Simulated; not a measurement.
# Random alloy of the diamond Si-Ge line, x = 0.125 (64 atoms): geometry optimisation, part 3 of 3

How does random alloy of the diamond Si-Ge line, x = 0.125 (64 atoms) relax, and what do bonds, charges and levels look like afterwards?

Kohn-Sham DFT, PBE, PAW (set soft_2), plane waves.

The cell: 56 Si and 8 Ge. The host structure and its lattice constant were typed by rule, without a check against the phase diagram.

So far. Step 3 (Cell and atoms relaxed): The relaxation changed the energy by -12.2 meV/atom, and atoms moved by 0.045 Å r.m.s., 0.086 Å at most. Step 6 (Coarser k-mesh (Γ alone)): Forces differ from those of the single point at the relaxed geometry by 9.4 meV/Å r.m.s.; the energy by +105 meV/atom, the pressure by +0.67 GPa and the gap by +0.044 eV.

## 7. Functional HSE06

HSE06 mixes in a quarter of exact exchange at short range, which counters self-interaction, at a higher cost.

This step: Kohn-Sham DFT, HSE06, PAW (set soft_2), plane waves.

File input.yaml:

```yaml
crystal:
  lattice:
    - [11.00268, -0.00016, -7.0e-05]
    - [-0.00016, 11.00279, -0.00012]
    - [-7.0e-05, -0.00012, 11.00248]
  atoms:
    [... the 64 atom lines of step 5 ...]
kpoints:
  mp_grid: { grid: [1, 1, 1] }
hamiltonian:
  xc: hse06
scf:
  occupations: { method: fermi_dirac, width: 0.025 }
output:
  forces: true
  stress: true
  populations: true
  dos:
    method: { smearing: { sigma: 0.08 } }
    de: 0.05
    projected: { site_lists: { Ge: [Ge], Si: [Si] } }
  eigenvalues: true
```

Command:

```sh
dft run input.yaml --threads 4 --pin off --max-ram 8192MiB --backend cpu --events-out ev --progress --plain --runs-dir out
```

Numbers of over 12 decimals in the logs are rounded to 6 here.

What it wrote:

```text
Warning: output.stress: scf.convergence.dr2_threshold = 1e-7 eV (the SCF's general default) is looser than the 1.6e-9 eV advised for a printed stress (1e-10 eV for each atom of the cell: 64, of which 16 are counted). What an SCF threshold leaves in a stress goes as its square root, and in the free energy as the threshold itself, and one threshold admits the most on a small cell: [...]
Warning: output.stress: scf.exx.energy_threshold = 1e-6 eV is looser than the 1.6e-7 eV advised for a stress under a hybrid functional (1e-8 eV for each atom of the cell: 64, of which 16 are counted). Every SCF of the exchange loop can meet its threshold on dr2 while the loop round them stops early: [...]
exact exchange: scf.exx.singularity resolves to wigner_seitz, which cuts the screened interaction at the faces of the exchange supercell's Wigner-Seitz cell, so that each pair interacts once, at the shortest of its separations (the periodic images that this leaves out come, [...]
[...]
Crystal: 64 atoms, lattice volume = 1331.962 Å³
Basis set: ecut = 420 eV, 26001 PW (Γ), exchange–correlation on 150×150×150 points (8 copies of the dense FFT grid, shifted against one another)
Bands: 232, of which v1, the nominal top of the filled ones, is band 168 counted from 1 (167 counted from 0)
Symmetry: 1 space group operations
[...]
k-points: 1
[...]
SCF iter   1: F=—  HF=-69957.751385 eV  |F-HF|=—  |Δ(HF+E_count)|=         —  Δρ=1.73e-3  dr2=6.39e-2  ethr=1.77e-3  ⟨swp⟩=18.0  Hψ=1333  notcnv=0
[...]
SCF iter   4: F=—  HF=-69957.752735 eV  |F-HF|=—  |Δ(HF+E_count)|=   1.15e-3  Δρ=7.67e-5  dr2=7.75e-5  ethr=1.54e-8  ⟨swp⟩=5.0  Hψ=1148  notcnv=0
eigensolver tolerance schedule calibrated: the retry pair's looser diagonalisation under-reported the residual by θ = 0.33 (0.15/decade); ethr = c·dr2/N_el runs at the constant in force after the calibration composes with the one it found (an armed cap, an earlier calibration), c = 4.5e-2
SCF iter   5: F=-69957.752779 eV  HF=-69957.752771 eV  |F-HF|=7.60e-6  |Δ(HF+E_count)|=   3.63e-5  Δρ=2.91e-5  dr2=1.29e-5  ethr=1.04e-8  ⟨swp⟩=3.0  Hψ=511  notcnv=0
SCF 1 stopped early in 5 iterations: F = -69957.752779 eV  dr2 = 1.29e-5
[...]
Exchange kernel: α = 0.2500, screened, ω = 0.2079 Å⁻¹, Wigner–Seitz truncation, v(0) = 948.2256 eV·Å³, q-mesh 1×1×1, nearest image of the exchange supercell L = 11.00 Å, pair-density grid 48×48×48, without the augmentation charges, whose exchange is taken in its separable form (sized by the pseudopotential files, [...]
Frozen-core exchange: fock
SCF iter   1: F=—  HF=-69992.635264 eV  |F-HF|=—  |Δ(HF+E_count)|=         —  Δρ=5.22e-3  dr2=1.83e-1  ethr=3.85e-8  ⟨swp⟩=13.0  Hψ=1595  notcnv=0
[...]
SCF iter   7: F=—  HF=-69992.641420 eV  |F-HF|=—  |Δ(HF+E_count)|=   3.48e-3  Δρ=1.35e-4  dr2=5.08e-4  ethr=3.85e-8  ⟨swp⟩=5.0  Hψ=728  notcnv=0
SCF iter   8: F=-69992.641279 eV  HF=-69992.641286 eV  |F-HF|=6.60e-6  |Δ(HF+E_count)|=   1.34e-4  Δρ=2.24e-5  dr2=1.87e-5  ethr=3.85e-8  ⟨swp⟩=4.0  Hψ=499  notcnv=0
SCF 2 stopped early in 8 iterations: F = -69992.641279 eV  dr2 = 1.87e-5
  Residual-converged pass: ⟨swp⟩=4.0  Hψ=690  notcnv=0  max |occ|·‖R‖ = 6.0e-6 eV (tolerance 6.7e-6 eV)  dr2=1.84e-5  dr2_onsite=1.61e-7  max |Δocc| = 4.4e-16
hybrid outer 1: dexx = +1.482e-1 eV, tail = 1.62e-4 eV
[...]
Frozen-core exchange: fock
SCF iter   1: F=—  HF=-69992.641377 eV  |F-HF|=—  |Δ(HF+E_count)|=         —  Δρ=2.97e-5  dr2=2.27e-5  ethr=2.42e-7  ⟨swp⟩=7.0  Hψ=657  notcnv=0
[...]
SCF iter   5: F=—  HF=-69992.641376 eV  |F-HF|=—  |Δ(HF+E_count)|=   6.52e-8  Δρ=6.51e-7  dr2=2.97e-8  ethr=2.26e-11  ⟨swp⟩=4.0  Hψ=525  notcnv=0
SCF iter   6: F=-69992.641376 eV  HF=-69992.641376 eV  |F-HF|=4.69e-9  |Δ(HF+E_count)|=   7.08e-8  Δρ=5.28e-7  dr2=4.41e-9  ethr=3.34e-12 (applied; sched 2.87e-12)  ⟨swp⟩=7.0  Hψ=710  notcnv=0
SCF 3 converged in 6 iterations: F = -69992.641376 eV  dr2 = 4.41e-9
[...]
hybrid outer 2: dexx = +3.927e-6 eV, tail = 3.11e-8 eV, Δε = 2.52e-3 eV (about 4.81e-5 eV left of the loop's levels), ΔF = 4.47e-3 eV/Å (tail 3.02e-4)
hybrid SCF converged: 2 outer / 14 inner (+5 warm-up), last move |dexx| = 3.93e-6 eV, tail = 3.11e-8 eV
Stability not checked: this state was not tested for a lower state beside it, because the functional holds exact exchange (a hybrid, or Hartree-Fock), whose exchange loop this test does not read (fock_operator; see scf.lower_state_search)
Free energy (F): -69992.641377 eV
Frozen-core exchange: fock
[...]
Internal energy: -69992.641377 eV  (E = F + TS)
E sigma→0 (E₀):  -69992.641377 eV
Fermi energy:    6.625090 eV
[...]
Σ components = -69992.641377   (vs F -69992.641377, Δ=0.00e0)
--- Forces (eV/Å), atoms counted from 1 ---
  atom   1  Si    -0.00287634    -0.00877791     0.00637542
  atom   2  Si    -0.00075549    -0.00348221    -0.00207822
  atom   3  Si    -0.00460973    -0.00462304     0.00253434
  atom   4  Si     0.03841213     0.04117600    -0.03059482
[...]
atom  64  Si     0.01262227    -0.00084999     0.00036082
  max |Σ_I F_I| component: 5.02e-5 eV/Å
--- Stress (GPa, compression-positive) ---
       -1.052958       0.000920      -0.001271
        0.000920      -1.052622       0.001714
       -0.001271       0.001714      -1.054855
  P = ⅓ Tr σ = -1.0535 GPa (-10.535 kbar)
--- Band table (eV) ---
[...]
--- Löwdin populations: 64 sites ---
  site symbol       q [e]
     0     Si      3.9614
     1     Si      3.9616
     2     Si      3.9621
[...]
63     Si      3.9605
  spilling = 0.006852 (of n_electrons = 336.000000)
```

Wall time 2.8 min (4 threads of Arm Neoverse V1, shared host); peak memory 3.1 GiB; 11 min of CPU time.

The program notes that the exchange threshold is loose for the stress and the SCF threshold is loose for the stress.

Geometry and reference: those of the coarser k-mesh.

Forces differ from the reference by 20 meV/Å r.m.s.; the pressure by -1.7 GPa and the gap by +0.62 eV. It took 14 times the reference's time (shared host, so rough).

Numbers from this run:

```
free energy                                      : -69992.6414 eV
free energy per atom                             : -1093.6350 eV/atom
SCF cycles                                       : 19
pressure                                         : -1.053 GPa
r.m.s. force component                           : 0.02658 eV/Å
longest force                                    : 0.07889 eV/Å
Fermi energy                                     : 6.625 eV
gap (highest filled to lowest empty level) : 1.271 eV
spilling of the projection                       : 0.006852
```

Length of the force by element:

| element | coordination | atoms | mean length of the force (eV/Å) | spread | least | most |
| --- | --- | --- | --- | --- | --- | --- |
| Ge | all | 8 | 0.01 | 0.0029 | 0.0044 | 0.013 |
| Si | all | 56 | 0.0388 | 0.03 | 0.0036 | 0.0789 |

Löwdin charges by element (they lack the spilled electrons, 0.036 e an atom on average):

| element | coordination | atoms | mean charge (e) | spread | least | most |
| --- | --- | --- | --- | --- | --- | --- |
| Ge | all | 8 | -0.0465 | 0.0015 | -0.0488 | -0.0449 |
| Si | all | 56 | 0.0478 | 0.0111 | 0.0354 | 0.0749 |

Charge against the make-up of the first shell:

| Si neighbours of Si | atoms | mean charge (e) |
| --- | --- | --- |
| 2 | 4 | 0.073 |
| 3 | 24 | 0.055 |
| 4 | 28 | 0.038 |

States in the cell by windows of 1 eV, zero at the Fermi level; the larger projections on atomic orbitals stand beside the total:

| from (eV) | to (eV) | total | Si p | Si s | Ge p |
| --- | --- | --- | --- | --- | --- |
| -10 | -9 | 35.5 | 12.2 | 18.7 | 1.6 |
| -9 | -8 | 8.5 | 5.2 | 2.3 | 0.8 |
| -8 | -7 | 0.2 | 0.1 | 0.1 | 0.0 |
| -7 | -6 | 23.8 | 11.6 | 9.3 | 1.5 |
| -6 | -5 | 0.0 | 0.0 | 0.0 | 0.0 |
| -5 | -4 | 60.0 | 46.3 | 6.0 | 6.3 |
| -4 | -3 | 12.0 | 10.5 | 0.0 | 1.5 |
| -3 | -2 | 50.1 | 44.1 | 0.0 | 5.4 |
| -2 | -1 | 13.9 | 10.7 | 0.0 | 3.0 |
| -1 | 0 | 6.0 | 4.9 | 0.0 | 0.9 |
| 0 | 1 | 12.8 | 6.1 | 3.3 | 0.6 |
| 1 | 2 | 19.2 | 8.8 | 6.9 | 1.2 |
| 2 | 3 | 31.3 | 18.5 | 5.5 | 2.5 |
| 3 | 4 | 28.7 | 13.6 | 3.3 | 1.9 |

Between -26 and -10 eV lie 46 more states.

The stored curve holds about 256 of the 336 electrons; the rest, give or take the few that broadening carries across the Fermi level, lie in deeper levels below its range.

The levels nearest the highest filled one (over half full), pooled over k-points and spins:

| level less the highest filled one (eV) | occupation |
| --- | --- |
| -1.25 | 2 |
| -1.23 | 2 |
| -1.22 | 2 |
| -0.0027 | 2 |
| -9.0e-4 | 2 |
| 0 | 2 |
| 1.27 | 0 |
| 1.28 | 0 |
| 1.33 | 0 |
| 1.36 | 0 |
| 1.41 | 0 |
| 1.42 | 0 |

## 8. Functional r2SCAN (500 eV)

The meta-GGA r2SCAN uses the kinetic energy density as well as the density and its gradient. Besides, the cutoff goes from 420 to 500 eV.

This step: Kohn-Sham DFT, r2SCAN, PAW (set soft_2), plane waves.

input.yaml: that of step 7 with these lines changed.

```diff
@@ -8,5 +8,5 @@
 kpoints:
-  mp_grid: { grid: [1, 1, 1] }
+  mp_grid: { grid: [2, 2, 2] }
 hamiltonian:
-  xc: hse06
+  xc: r2scan
 scf:
```

What it wrote:

```text
[...]
Crystal: 64 atoms, lattice volume = 1331.962 Å³
Basis set: ecut = 500 eV, 33833 PW (Γ), exchange–correlation on 324×324×324 points (64 copies of the dense FFT grid, shifted against one another)
Bands: 232, of which v1, the nominal top of the filled ones, is band 168 counted from 1 (167 counted from 0)
Symmetry: 1 space group operations
[...]
k-points: 8
[...]
SCF iter   1: F=—  HF=-70210.094256 eV  |F-HF|=—  |Δ(HF+E_count)|=         —  Δρ=3.93e-3  dr2=2.31e-1  dr2_τ=3.33e-1  ethr=1.77e-3  ⟨swp⟩=6.5  Hψ=8474  notcnv=0  defer=158
[...]
SCF iter   6: F=—  HF=-70210.481723 eV  |F-HF|=—  |Δ(HF+E_count)|=   7.54e-4  Δρ=7.82e-6  dr2=8.58e-7  dr2_τ=7.94e-9  ethr=4.03e-9  ⟨swp⟩=2.8  Hψ=2643  notcnv=0  defer=433
SCF iter   7: F=-70210.481724 eV  HF=-70210.481724 eV  |F-HF|=3.58e-8  |Δ(HF+E_count)|=   3.73e-7  Δρ=1.62e-6  dr2=5.78e-8  dr2_τ=5.92e-10  ethr=2.98e-11  ⟨swp⟩=15.8  Hψ=12306  notcnv=0
SCF 1 converged in 7 iterations: F = -70210.481724 eV  dr2 = 5.78e-8
[...]
SCF converged after 7 iterations
Free energy (F): -70210.481724 eV
[...]
Internal energy: -70210.481724 eV  (E = F + TS)
E sigma→0 (E₀):  -70210.481724 eV
Entropy (-TS):   -0.000000 eV (-0.000 meV/atom)
Fermi energy:    6.614843 eV
[...]
Σ components = -70210.481724   (vs F -70210.481724, Δ=0.00e0)
--- Forces (eV/Å), atoms counted from 1 ---
  atom   1  Si     0.00257241     0.00014372    -0.00304530
  atom   2  Si     0.00403997    -0.00542292     0.00742492
  atom   3  Si    -0.00090981     0.00301958     0.00417391
  atom   4  Si     0.04796398     0.03877358    -0.03951199
[...]
atom  64  Si     0.00174230    -0.00269386    -0.00228795
  max |Σ_I F_I| component: 2.38e-6 eV/Å
--- Stress (GPa, compression-positive) ---
       -1.597838       0.001622      -0.000772
        0.001622      -1.599348       0.000376
       -0.000772       0.000376      -1.597544
  P = ⅓ Tr σ = -1.5982 GPa (-15.982 kbar)
--- Band table (eV; the first three rows and the last of 8) ---
[...]
--- Löwdin populations: 64 sites ---
  site symbol       q [e]
     0     Si      3.9613
     1     Si      3.9617
     2     Si      3.9623
[...]
63     Si      3.9615
  spilling = 0.007038 (of n_electrons = 336.000000)
```

The job ended after 3.7 min (4 threads; peak memory 5.8 GiB).

The program notes that it cut back its work space to fit the memory limit.

Geometry and reference: those of the single point at the relaxed geometry.

Forces differ from those of the single point at the relaxed geometry by 28 meV/Å r.m.s.; the pressure by -1.6 GPa and the gap by +0.19 eV. It took 3.7 min and 7 cycles; the reference's time can't be set against it, since the two runs asked for unlike analyses.

## 9. Functional PBEsol

PBEsol restores the gradient expansion of exchange for slowly varying densities and usually gives shorter bonds in solids than PBE.

This step: Kohn-Sham DFT, PBEsol, PAW (set soft_2), plane waves.

input.yaml: that of step 8 with these lines changed.

```diff
@@ -10,3 +10,3 @@
 hamiltonian:
-  xc: r2scan
+  xc: pbesol
 scf:
```

What it wrote:

```text
[...]
Crystal: 64 atoms, lattice volume = 1331.962 Å³
Basis set: ecut = 420 eV, 26001 PW (Γ), exchange–correlation on 150×150×150 points (8 copies of the dense FFT grid, shifted against one another)
Bands: 232, of which v1, the nominal top of the filled ones, is band 168 counted from 1 (167 counted from 0)
Symmetry: 1 space group operations
[...]
k-points: 8
[...]
SCF iter   1: F=—  HF=-68830.931574 eV  |F-HF|=—  |Δ(HF+E_count)|=         —  Δρ=2.96e-3  dr2=1.60e-1  ethr=1.77e-3  ⟨swp⟩=6.5  Hψ=8465  notcnv=0  defer=160
[...]
SCF iter   7: F=—  HF=-68830.896263 eV  |F-HF|=—  |Δ(HF+E_count)|=   1.00e-6  Δρ=2.61e-6  dr2=8.73e-8  ethr=2.98e-11  ⟨swp⟩=13.8  Hψ=12614  notcnv=0
SCF iter   8: F=-68830.896263 eV  HF=-68830.896263 eV  |F-HF|=3.31e-8  |Δ(HF+E_count)|=   1.49e-8  Δρ=1.02e-6  dr2=1.39e-8  ethr=2.60e-11  ⟨swp⟩=4.1  Hψ=5974  notcnv=0
SCF 1 converged in 8 iterations: F = -68830.896263 eV  dr2 = 1.39e-8
[...]
SCF converged after 8 iterations
Free energy (F): -68830.896263 eV
[...]
Internal energy: -68830.896245 eV  (E = F + TS)
E sigma→0 (E₀):  -68830.896254 eV
Entropy (-TS):   -0.000018 eV (-0.000 meV/atom)
Fermi energy:    6.502832 eV
[...]
Σ components = -68830.896263   (vs F -68830.896263, Δ=0.00e0)
--- Forces (eV/Å), atoms counted from 1 ---
  atom   1  Si    -0.00059767     0.00127550     0.00064881
  atom   2  Si    -0.00117113    -0.00125521     0.00186483
  atom   3  Si     0.00092720     0.00168906    -0.00096859
  atom   4  Si     0.02910465     0.02674489    -0.02833006
[...]
atom  64  Si    -0.00043356     0.00093526    -0.00089127
  max |Σ_I F_I| component: 1.51e-6 eV/Å
--- Stress (GPa, compression-positive) ---
       -1.969758       0.001320      -0.001038
        0.001320      -1.970943       0.000293
       -0.001038       0.000293      -1.969801
  P = ⅓ Tr σ = -1.9702 GPa (-19.702 kbar)
--- Band table (eV; the first three rows and the last of 8) ---
[...]
--- Löwdin populations: 64 sites ---
  site symbol       q [e]
     0     Si      3.9651
     1     Si      3.9654
     2     Si      3.9661
[...]
63     Si      3.9651
  spilling = 0.006349 (of n_electrons = 336.000000)
```

Run time: 1.9 min. Hardware: 4 threads; peak memory 6.6 GiB; 7.6 min of CPU time.

Geometry and reference: those of the single point at the relaxed geometry.

Forces differ from those of the single point at the relaxed geometry by 19 meV/Å r.m.s.; the pressure by -2.0 GPa and the gap by -0.10 eV.

## 10. Cost against change

Differences are against the single point at the relaxed geometry (Kohn-Sham DFT, PBE, PAW (set soft_2), plane waves), whose r.m.s. force component is 5.8e-4 eV/Å. Energies are set beside the reference only for runs with its functional, potentials and electron count. Times are for 4 threads of Arm Neoverse V1, shared host. The reference's time includes grids, which some other runs skip.

| run | Δ force, r.m.s. (meV/Å) | Δ energy (meV/atom) | Δ pressure (GPa) | Δ gap (eV) | cycles | time | host memory (GiB) |
| --- | --- | --- | --- | --- | --- | --- | --- |
| reference | - | - | - | - | 7 | 1.8 min | 6.6 |
| coarser k-mesh (Γ alone) | 9.36 | 105 | 0.671 | 0.044 | 8 | 12 s | 1.2 |
| functional r2SCAN (500 eV) | 28.4 | - | -1.60 | 0.186 | 7 | 3.7 min | 5.8 |
| functional PBEsol | 19.5 | - | -1.97 | -0.103 | 8 | 1.9 min | 6.6 |

## 11. Outcome

| Item | Value |
| --- | --- |
| energy change in the relaxation | -12.19 meV/atom |
| r.m.s. displacement | 0.045 Å |
| largest displacement | 0.086 Å |
| free energy per atom | -1093.1972 eV/atom |
| density | 2.685 g/cm³ |
| pressure | -0.001586 GPa |
| r.m.s. force component | 0.00058 eV/Å |
| gap (highest filled to lowest empty level) | 0.6051 eV |
| wall time of the 7 DFT runs | 15 min |

**Reading.** Relaxation lowers the energy by 12.2 meV/atom and moves atoms by 0.045 Å r.m.s.; the r.m.s. force component goes from 0.37 to 5.8e-4 eV/Å. Displacements are taken in the final cell, so they leave out its strain. By the final cutoffs no bond was broken or made. The cell shrank by 0.2 % in volume. From the first step to the last the energy fell by 0.780 eV, across changes of basis, and the largest move was 0.09 Å (Si57). The Si-Ge bonds change most in mean length: from 2.383 Å (spread 0.022) to 2.416 Å (spread 0.003). With the cutoffs above, all Ge atoms have 4 and all Si atoms have 4 bonded neighbours. Between filled and empty levels lie 0.605 eV (on the run's k-points); a semilocal functional tends to put such gaps too low.

Among the changes of functional, dispersion, potentials or spin set against this reference, functional r2SCAN (500 eV) moves the forces most, by 28 meV/Å r.m.s.

[Logs are printed without paths, hosts, clocks, repeated set-up lines and the standing remarks that a program may print on its own settings, such as how far it seeks lower states.]

[Hosts, paths, dates, database ids (printed as entryN), source tags and the programs' standing remarks are cut or masked in the printed files.]
